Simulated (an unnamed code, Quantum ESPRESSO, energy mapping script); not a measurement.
# CrCuO2 in the delafossite structure: J from the energies of magnetic orders

Wanted: the magnetic order of CrCuO2 in the delafossite structure, its couplings and an estimate of its ordering temperature, by PBE+U (3.15 eV).

Main program and level: unnamed code; PBE with U = 3.15 eV on Cr d, ortho-atomic projectors; plane waves, U on orthogonalised atomic orbitals unless named otherwise, collinear spin, no spin–orbit coupling.

Most raw output is cut from this account.

**1. The starting structure**

Symmetry: R-3m, No. 166, trigonal system. Conventional cell: a = 2.968 Å, b = 2.968 Å, c = 16.877 Å, α = 90.00°, β = 90.00°, γ = 120.00°. Nearest to Cu lie 2 O at 1.82 Å. Nearest to Cr lie 6 O at 1.98 Å. Nearest to O lie 1 Cu at 1.82 Å and 3 Cr at 1.98 Å. delafossite prototype, lattice guessed from radii. Farther neighbours and most contacts between anions are not listed.

Structure file:

```cif
data_structure
_symmetry_space_group_name_H-M 'P 1'
_symmetry_Int_Tables_number 1
_cell_length_a 5.8807
_cell_length_b 5.8807
_cell_length_c 5.8807
_cell_angle_alpha 29.234
_cell_angle_beta 29.234
_cell_angle_gamma 29.234
_cell_volume 42.92
loop_
_atom_site_label
_atom_site_type_symbol
_atom_site_fract_x
_atom_site_fract_y
_atom_site_fract_z
_atom_site_occupancy
Cu1 Cu 0.00000 0.00000 0.00000 1
Cr2 Cr 0.50000 0.50000 0.50000 1
O3 O 0.10768 0.10768 0.10768 1
O4 O 0.89232 0.89232 0.89232 1
```

This cell was built for the study (delafossite prototype, lattice guessed from radii), not taken from an experiment; the compound need not form in this structure.

The cell was relaxed beforehand in the unnamed code under PBEsol with U = 3.68 eV on Cr d, ortho-atomic projectors, D3(BJ) dispersion, from parallel moments.

A Hubbard U penalises fractional filling of the shell. It raises the cost of virtual hops to the neighbours, so couplings that rest on such hops usually weaken.

**2. A run to fix the orbital filling**

A corrected shell can settle in several orbital fillings. One parallel run, with an occupation width a fifth wider than the orders use, therefore is to supply the occupation matrices. All orders start from them.

input.yaml reads:

```yaml
crystal:
  lattice:
    - [1.48403568, 0.856808399, 5.625516263]
    - [-1.48403568, 0.856808399, 5.625516263]
    - [0.0, -1.713616798, 5.625516263]
  atoms:
    - { symbol: Cu, position: [0.0, 0.0, 0.0] }
    - { symbol: Cr, position: [0.5, 0.5, 0.5], spin: 3.0 }
    - { symbol: O, position: [0.107677561, 0.107677561, 0.107677561] }
    - { symbol: O, position: [0.892322439, 0.892322439, 0.892322439] }
magnetization:
  spin_polarized: true
kpoints:
  mp_grid: { grid: [8, 8, 8] }
hamiltonian:
  xc: pbe
  hubbard:
    sites: [{ species: Cr, l: d, u_eff: 3.15 }]
    projectors: ortho-atomic
scf:
  occupations: { method: fermi_dirac, width: 0.06 }
output:
  eigenvalues: true
```

The run is started by

```sh
$ dft run input.yaml --threads 8 --pin off --max-ram 14336MiB --backend cpu --events-out ev --progress --plain --runs-dir out
```

Elapsed: 2.7 s, on 8 threads of Arm Neoverse V2, shared host; peak memory 0.47 GiB; 18 s of CPU time.

Read from the output:

* final state: ferromagnetic
* electrons in the corrected shells: 4.359 e
* largest moment: 2.467 μB

**3. Parallel start in cell A (8 atoms)**

The parallel order is the zero of energy for this cell and mesh.

input.yaml reads:

```yaml
crystal:
  lattice:
    - [-1.48403568, 2.570425197, 0.0]
    - [-4.45210704, -2.570425197, 0.0]
    - [1.48403568, 0.856808399, 5.625516263]
  atoms:
    - { symbol: Cu, position: [0.5, 0.5, 0.0] }
    - { symbol: Cu, position: [0.0, 0.0, 0.0] }
    - { symbol: Cr, position: [0.5, 0.0, 0.5], spin: 3.0 }
    - { symbol: Cr, position: [0.0, 0.5, 0.5], spin: 3.0 }
    - { symbol: O, position: [0.5, 0.607677561, 0.323032683] }
    - { symbol: O, position: [0.0, 0.107677561, 0.323032683] }
    - { symbol: O, position: [0.5, 0.392322439, 0.676967317] }
    - { symbol: O, position: [0.0, 0.892322439, 0.676967317] }
magnetization:
  spin_polarized: true
kpoints:
  mp_grid: { grid: [7, 4, 4] }
hamiltonian:
  xc: pbe
  hubbard:
    sites:
      - { species: Cr, l: d, u_eff: 3.15 }
      - { site: 2, l: d, u_eff: 3.15, starting_ns: [{ spin: up, occupation_matrix: cr2_major }, { spin: down, occupation_matrix: cr2_minor }] }
      - { site: 3, l: d, u_eff: 3.15, starting_ns: [{ spin: up, occupation_matrix: cr2_major }, { spin: down, occupation_matrix: cr2_minor }] }
    projectors: ortho-atomic
    occupation_matrices:
      cr2_major:
        matrix:
          - [0.988, 0.0, 0.0, 0.0, 0.0]
          - [0.0, 0.583, 0.0, 0.0, -0.312]
          - [0.0, 0.0, 0.583, -0.312, 0.0]
          - [0.0, 0.0, -0.312, 0.745, 0.0]
          - [0.0, -0.312, 0.0, 0.0, 0.745]
      cr2_minor:
        matrix:
          - [0.071, 0.0, 0.0, 0.0, 0.0]
          - [0.0, 0.175, 0.0, 0.0, 0.074]
          - [0.0, 0.0, 0.175, 0.074, 0.0]
          - [0.0, 0.0, 0.074, 0.147, 0.0]
          - [0.0, 0.074, 0.0, 0.0, 0.147]
scf:
  occupations: { method: fermi_dirac, width: 0.05 }
output:
  eigenvalues: true
```

Elapsed: 4.4 s, on 8 threads; peak memory 0.75 GiB.

Spin moment in the sphere by atom:

```tsv
atom	spin moment in the sphere (μB)
Cu1	-0.01
Cu2	-0.01
Cr3	2.47
Cr4	2.47
O5	-0.03
O6	-0.03
O7	-0.03
O8	-0.03
```

The run ends ferromagnetic.

**4. Order 2: compensated +−, cell A of 8 atoms**

This order reverses 4 of the 6 neighbours at 2.97 Å, 4 of the 6 neighbours at 5.14 Å and 4 of the 6 neighbours at 5.88 Å, counted for an average magnetic atom.

input.yaml: that of step 3 with these lines changed.

```diff
@@ -9,3 +9,3 @@
     - { symbol: Cr, position: [0.5, 0.0, 0.5], spin: 3.0 }
-    - { symbol: Cr, position: [0.0, 0.5, 0.5], spin: 3.0 }
+    - { symbol: Cr, position: [0.0, 0.5, 0.5], spin: -3.0 }
     - { symbol: O, position: [0.5, 0.607677561, 0.323032683] }
@@ -24,3 +24,3 @@
       - { site: 2, l: d, u_eff: 3.15, starting_ns: [{ spin: up, occupation_matrix: cr2_major }, { spin: down, occupation_matrix: cr2_minor }] }
-      - { site: 3, l: d, u_eff: 3.15, starting_ns: [{ spin: up, occupation_matrix: cr2_major }, { spin: down, occupation_matrix: cr2_minor }] }
+      - { site: 3, l: d, u_eff: 3.15, starting_ns: [{ spin: up, occupation_matrix: cr2_minor }, { spin: down, occupation_matrix: cr2_major }] }
     projectors: ortho-atomic
```

The job ended after 2.8 s (8 threads; peak memory 0.74 GiB; 20 s of CPU time).

Spin moment in the sphere by atom:

```tsv
atom	spin moment in the sphere (μB)
Cu1	0.01
Cu2	-0.01
Cr3	2.44
Cr4	-2.44
O5	0.01
O6	-0.01
O7	0.01
O8	-0.01
```

The run ends antiferromagnetic, 0.75 meV a magnetic atom below the parallel order of its cell.

**5. Run 3 (parallel; cell B, 12 atoms)**

The parallel order again, as the reference for this cell.

input.yaml reads:

```yaml
crystal:
  lattice:
    - [-2.96807136, 0.0, 0.0]
    - [0.0, -3.427233596, -5.625516263]
    - [1.48403568, -4.284041995, 5.625516263]
  atoms:
    - { symbol: Cu, position: [0.333333333, 0.666666667, 0.666666667] }
    - { symbol: Cu, position: [0.666666667, 0.333333333, 0.333333333] }
    - { symbol: Cu, position: [0.0, 0.0, 0.0] }
    - { symbol: Cr, position: [0.666666667, 0.833333333, 0.333333333], spin: 3.0 }
    - { symbol: Cr, position: [0.0, 0.5, 0.0], spin: 3.0 }
    - { symbol: Cr, position: [0.333333333, 0.166666667, 0.666666667], spin: 3.0 }
    - { symbol: O, position: [0.405118374, 0.487204065, 0.810236748] }
    - { symbol: O, position: [0.738451707, 0.153870732, 0.476903415] }
    - { symbol: O, position: [0.071785041, 0.820537398, 0.143570081] }
    - { symbol: O, position: [0.928214959, 0.179462602, 0.856429919] }
    - { symbol: O, position: [0.261548293, 0.846129268, 0.523096585] }
    - { symbol: O, position: [0.594881626, 0.512795935, 0.189763252] }
magnetization:
  spin_polarized: true
kpoints:
  mp_grid: { grid: [7, 4, 7] }
hamiltonian:
  xc: pbe
  hubbard:
    sites:
      - { species: Cr, l: d, u_eff: 3.15 }
      - { site: 3, l: d, u_eff: 3.15, starting_ns: [{ spin: up, occupation_matrix: cr2_major }, { spin: down, occupation_matrix: cr2_minor }] }
      - { site: 4, l: d, u_eff: 3.15, starting_ns: [{ spin: up, occupation_matrix: cr2_major }, { spin: down, occupation_matrix: cr2_minor }] }
      - { site: 5, l: d, u_eff: 3.15, starting_ns: [{ spin: up, occupation_matrix: cr2_major }, { spin: down, occupation_matrix: cr2_minor }] }
    projectors: ortho-atomic
    occupation_matrices:
      cr2_major:
        matrix:
          - [0.988, 0.0, 0.0, 0.0, 0.0]
          - [0.0, 0.583, 0.0, 0.0, -0.312]
          - [0.0, 0.0, 0.583, -0.312, 0.0]
          - [0.0, 0.0, -0.312, 0.745, 0.0]
          - [0.0, -0.312, 0.0, 0.0, 0.745]
      cr2_minor:
        matrix:
          - [0.071, 0.0, 0.0, 0.0, 0.0]
          - [0.0, 0.175, 0.0, 0.0, 0.074]
          - [0.0, 0.0, 0.175, 0.074, 0.0]
          - [0.0, 0.0, 0.074, 0.147, 0.0]
          - [0.0, 0.074, 0.0, 0.0, 0.147]
scf:
  occupations: { method: fermi_dirac, width: 0.05 }
output:
  eigenvalues: true
```

Run time: 17 s. Hardware: 8 threads; peak memory 1.6 GiB; 2.2 min of CPU time.

The run ends ferromagnetic. For each magnetic atom its energy differs from the parallel run of the first cell by 0.12 meV, an error that one common reference would have brought in.

**6. Run 4 (uncompensated ++−; cell B, 12 atoms)**

This order reverses 2.67 of the 6 neighbours at 2.97 Å, 4 of the 6 neighbours at 5.14 Å and 4 of the 6 neighbours at 5.88 Å, counted for an average magnetic atom.

input.yaml: that of step 5 with these lines changed.

```diff
@@ -11,3 +11,3 @@
     - { symbol: Cr, position: [0.0, 0.5, 0.0], spin: 3.0 }
-    - { symbol: Cr, position: [0.333333333, 0.166666667, 0.666666667], spin: 3.0 }
+    - { symbol: Cr, position: [0.333333333, 0.166666667, 0.666666667], spin: -3.0 }
     - { symbol: O, position: [0.405118374, 0.487204065, 0.810236748] }
@@ -29,3 +29,3 @@
       - { site: 4, l: d, u_eff: 3.15, starting_ns: [{ spin: up, occupation_matrix: cr2_major }, { spin: down, occupation_matrix: cr2_minor }] }
-      - { site: 5, l: d, u_eff: 3.15, starting_ns: [{ spin: up, occupation_matrix: cr2_major }, { spin: down, occupation_matrix: cr2_minor }] }
+      - { site: 5, l: d, u_eff: 3.15, starting_ns: [{ spin: up, occupation_matrix: cr2_minor }, { spin: down, occupation_matrix: cr2_major }] }
     projectors: ortho-atomic
```

The job ended after 20 s (8 threads; peak memory 1.6 GiB).

The run ends ferrimagnetic, 0.94 meV a magnetic atom below the parallel order of its cell.

**7. Run 5 (parallel; cell C, 8 atoms)**

A new cell needs its own zero of energy.

input.yaml reads:

```yaml
crystal:
  lattice:
    - [1.48403568, -2.570425197, 0.0]
    - [2.96807136, 0.0, 0.0]
    - [1.48403568, -0.856808399, 11.251032526]
  atoms:
    - { symbol: Cu, position: [0.0, 0.0, 0.0] }
    - { symbol: Cu, position: [0.5, 0.5, 0.5] }
    - { symbol: Cr, position: [0.75, 0.75, 0.75], spin: 3.0 }
    - { symbol: Cr, position: [0.25, 0.25, 0.25], spin: 3.0 }
    - { symbol: O, position: [0.94616122, 0.94616122, 0.161516342] }
    - { symbol: O, position: [0.44616122, 0.44616122, 0.661516342] }
    - { symbol: O, position: [0.55383878, 0.55383878, 0.338483658] }
    - { symbol: O, position: [0.053838781, 0.053838781, 0.838483658] }
magnetization:
  spin_polarized: true
kpoints:
  mp_grid: { grid: [8, 8, 8] }
hamiltonian:
  xc: pbe
  hubbard:
    sites:
      - { species: Cr, l: d, u_eff: 3.15 }
      - { site: 2, l: d, u_eff: 3.15, starting_ns: [{ spin: up, occupation_matrix: cr2_major }, { spin: down, occupation_matrix: cr2_minor }] }
      - { site: 3, l: d, u_eff: 3.15, starting_ns: [{ spin: up, occupation_matrix: cr2_major }, { spin: down, occupation_matrix: cr2_minor }] }
    projectors: ortho-atomic
    occupation_matrices:
      cr2_major:
        matrix:
          - [0.988, 0.0, 0.0, 0.0, 0.0]
          - [0.0, 0.583, 0.0, 0.0, -0.312]
          - [0.0, 0.0, 0.583, -0.312, 0.0]
          - [0.0, 0.0, -0.312, 0.745, 0.0]
          - [0.0, -0.312, 0.0, 0.0, 0.745]
      cr2_minor:
        matrix:
          - [0.071, 0.0, 0.0, 0.0, 0.0]
          - [0.0, 0.175, 0.0, 0.0, 0.074]
          - [0.0, 0.0, 0.175, 0.074, 0.0]
          - [0.0, 0.0, 0.074, 0.147, 0.0]
          - [0.0, 0.074, 0.0, 0.0, 0.147]
scf:
  occupations: { method: fermi_dirac, width: 0.05 }
output:
  eigenvalues: true
```

Wall time 7.8 s (8 threads); peak memory 0.91 GiB; 57 s of CPU time.

The run ends ferromagnetic. For each magnetic atom its energy differs from the parallel run of the first cell by -0.04 meV, an error that one common reference would have brought in.

**8. Run 6 (compensated +−; cell C, 8 atoms)**

This order reverses 0 of the 6 neighbours at 2.97 Å, 0 of the 6 neighbours at 5.14 Å and 6 of the 6 neighbours at 5.88 Å, counted for an average magnetic atom.

input.yaml: that of step 7 with these lines changed.

```diff
@@ -9,3 +9,3 @@
     - { symbol: Cr, position: [0.75, 0.75, 0.75], spin: 3.0 }
-    - { symbol: Cr, position: [0.25, 0.25, 0.25], spin: 3.0 }
+    - { symbol: Cr, position: [0.25, 0.25, 0.25], spin: -3.0 }
     - { symbol: O, position: [0.94616122, 0.94616122, 0.161516342] }
@@ -24,3 +24,3 @@
       - { site: 2, l: d, u_eff: 3.15, starting_ns: [{ spin: up, occupation_matrix: cr2_major }, { spin: down, occupation_matrix: cr2_minor }] }
-      - { site: 3, l: d, u_eff: 3.15, starting_ns: [{ spin: up, occupation_matrix: cr2_major }, { spin: down, occupation_matrix: cr2_minor }] }
+      - { site: 3, l: d, u_eff: 3.15, starting_ns: [{ spin: up, occupation_matrix: cr2_minor }, { spin: down, occupation_matrix: cr2_major }] }
     projectors: ortho-atomic
```

It took 5 s on 8 threads; peak memory 0.9 GiB.

The run ends antiferromagnetic, 1.20 meV a magnetic atom below the parallel order of its cell.

**9. Order 7: parallel, cell D of 8 atoms**

This run holds the same structure in another cell (b 2.968 → 5.141 Å, c 11.381 → 5.881 Å, α 82.5 → 98.4°, β 82.5 → 104.6°, γ 60.0 → 90.0°).

input.yaml reads:

```yaml
crystal:
  lattice:
    - [-2.96807136, 0.0, 0.0]
    - [0.0, 5.140850394, 0.0]
    - [1.48403568, -0.856808399, -5.625516263]
  atoms:
    - { symbol: Cu, position: [0.0, 0.0, 0.0] }
    - { symbol: Cu, position: [0.5, 0.5, 0.0] }
    - { symbol: Cr, position: [0.25, 0.75, 0.5], spin: 3.0 }
    - { symbol: Cr, position: [0.75, 0.25, 0.5], spin: 3.0 }
    - { symbol: O, position: [0.838483658, 0.94616122, 0.676967317] }
    - { symbol: O, position: [0.338483658, 0.44616122, 0.676967317] }
    - { symbol: O, position: [0.661516342, 0.55383878, 0.323032683] }
    - { symbol: O, position: [0.161516342, 0.053838781, 0.323032683] }
magnetization:
  spin_polarized: true
kpoints:
  mp_grid: { grid: [7, 4, 7] }
hamiltonian:
  xc: pbe
  hubbard:
    sites:
      - { species: Cr, l: d, u_eff: 3.15 }
      - { site: 2, l: d, u_eff: 3.15, starting_ns: [{ spin: up, occupation_matrix: cr2_major }, { spin: down, occupation_matrix: cr2_minor }] }
      - { site: 3, l: d, u_eff: 3.15, starting_ns: [{ spin: up, occupation_matrix: cr2_major }, { spin: down, occupation_matrix: cr2_minor }] }
    projectors: ortho-atomic
    occupation_matrices:
      cr2_major:
        matrix:
          - [0.988, 0.0, 0.0, 0.0, 0.0]
          - [0.0, 0.583, 0.0, 0.0, -0.312]
          - [0.0, 0.0, 0.583, -0.312, 0.0]
          - [0.0, 0.0, -0.312, 0.745, 0.0]
          - [0.0, -0.312, 0.0, 0.0, 0.745]
      cr2_minor:
        matrix:
          - [0.071, 0.0, 0.0, 0.0, 0.0]
          - [0.0, 0.175, 0.0, 0.0, 0.074]
          - [0.0, 0.0, 0.175, 0.074, 0.0]
          - [0.0, 0.0, 0.074, 0.147, 0.0]
          - [0.0, 0.074, 0.0, 0.0, 0.147]
scf:
  occupations: { method: fermi_dirac, width: 0.05 }
output:
  eigenvalues: true
```

It took 7.1 s on 8 threads; peak memory 0.87 GiB.

The run ends ferromagnetic. For each magnetic atom its energy differs from the parallel run of the first cell by -0.09 meV, an error that one common reference would have brought in.

**10. Order 8: compensated +−, cell D of 8 atoms**

This order reverses 4 of the 6 neighbours at 2.97 Å, 4 of the 6 neighbours at 5.14 Å and 2 of the 6 neighbours at 5.88 Å, counted for an average magnetic atom.

input.yaml: that of step 9 with these lines changed.

```diff
@@ -9,3 +9,3 @@
     - { symbol: Cr, position: [0.25, 0.75, 0.5], spin: 3.0 }
-    - { symbol: Cr, position: [0.75, 0.25, 0.5], spin: 3.0 }
+    - { symbol: Cr, position: [0.75, 0.25, 0.5], spin: -3.0 }
     - { symbol: O, position: [0.838483658, 0.94616122, 0.676967317] }
@@ -24,3 +24,3 @@
       - { site: 2, l: d, u_eff: 3.15, starting_ns: [{ spin: up, occupation_matrix: cr2_major }, { spin: down, occupation_matrix: cr2_minor }] }
-      - { site: 3, l: d, u_eff: 3.15, starting_ns: [{ spin: up, occupation_matrix: cr2_major }, { spin: down, occupation_matrix: cr2_minor }] }
+      - { site: 3, l: d, u_eff: 3.15, starting_ns: [{ spin: up, occupation_matrix: cr2_minor }, { spin: down, occupation_matrix: cr2_major }] }
     projectors: ortho-atomic
```

Elapsed: 7.5 s, on 8 threads; peak memory 0.89 GiB.

The run ends antiferromagnetic, 0.80 meV a magnetic atom below the parallel order of its cell.

**11. Mapping onto a Heisenberg model**

Each energy difference is a sum of couplings weighted by the pairs that the order reverses. A few near shells are fitted to the differences by least squares. Energies are those extrapolated to zero occupation width, not the free energies F.

The orders that converged (zero: parallel moments in the same cell):

```tsv
order	atoms	energy (meV a magnetic atom)	moments (μB)	moments kept as typed	opposed neighbours at 2.97, 5.14, 5.88 Å
parallel in cell A	8	0.00	2.47	yes	0, 0, 0
compensated +− in cell A	8	-0.75	2.44	yes	4, 4, 4
parallel in cell B	12	0.00	2.47	yes	0, 0, 0
uncompensated ++− in cell B	12	-0.94	2.44 to 2.45	yes	2.67, 4, 4
parallel in cell C	8	0.00	2.47	yes	0, 0, 0
compensated +− in cell C	8	-1.20	2.47	yes	0, 0, 6
parallel in cell D	8	0.00	2.47	yes	0, 0, 0
compensated +− in cell D	8	-0.80	2.44	yes	4, 4, 2
```

Couplings from the energies, with E = −Σ J e·e over ordered pairs:

```tsv
pair	distance (Å)	neighbours	J (meV)
Cr–Cr	2.97	6	-0.0112
Cr–Cr	5.14	6	-0.0158
Cr–Cr	5.88	6	-0.0937
```

Adding the shell at 6.59 Å gives 0.012, -0.035, -0.072 and -0.028 meV, an exact solve that tests nothing.

Limits of this fit: the pairs at 5.94 and 6.59 Å are left out of the fit, though near enough to matter; it misses the energies by up to 0.21 meV, so no temperature is drawn; near shells that these orders cannot separate enter the values.

**12. Beside the first set of runs**

The first set of orders: under PBE+U (3.15 eV), QE, GBRV. CPU time summed over finished orders (seed run apart), these: 8.8 min.

```tsv
quantity	this set	first set
J at 2.97 Å, meV	-0.0112	-0.377
J at 5.14 Å, meV	-0.0158	0.0364
J at 5.88 Å, meV	-0.0937	-0.111
```

The coupling that led in the first set goes from -0.377 to -0.0112 meV.

**13. Results**

```yaml
lowest_order_tried: compensated +− in cell C
largest_fitted_value_a_combination_of_shells_cr_cr_at_5p88_a: -0.0937 meV
```

Of the orders tried, CrCuO2 in the delafossite structure prefers the order “compensated +− in cell C” under PBE+U (3.15 eV), with 0 of 6 neighbours at 2.97 Å, 0 of 6 neighbours at 5.14 Å and 6 of 6 neighbours at 5.88 Å opposed. The next opposed order lies only 0.26 meV higher, so the two are not resolved. The largest fitted coupling is the Cr–Cr pair at 5.88 Å, antiferromagnetic at -0.094 meV. It also takes up the part of reversed shells that are not fitted, so neither its size nor its rank as a single path is established. The orders also reverse pairs at 5.94 and 6.59 Å, which are not fitted, so the fitted values hold their part too. With 4 differences for 3 couplings the fit misses by 0.21 meV at most, which is not small: farther shells, terms beyond the Heisenberg form or the mesh can cause that. In the fitted orders moments change by up to 1.3 % against the parallel run of the same cell, so their size stays put. The pairs at 5.94 and 6.59 Å are nearer than the strongest fitted shell or at most 15 % farther, and these orders do not fix their coupling, so no ordering temperature is given. With a near shell that the orders cannot separate, no temperature is given. The cell was built from a prototype and relaxed; a distortion that needs a larger cell, or another structure that the compound may prefer, is not captured.

[Logs and program files are shortened in this print: banners, set-up blocks, solver, clock and traceback lines can be left out without a mark of their own.]

[Logs are printed without paths, hosts, clocks, repeated set-up lines and the standing remarks that a program may print on its own settings, such as how far it seeks lower states.]

[Hosts, paths, dates, database ids (printed as entryN), source tags and the programs' standing remarks are cut or masked in the printed files.]

[Where a cell is said to come from a database of computed structures, the database is the Materials Project.]

[This study's Quantum ESPRESSO runs used version 7.5.]
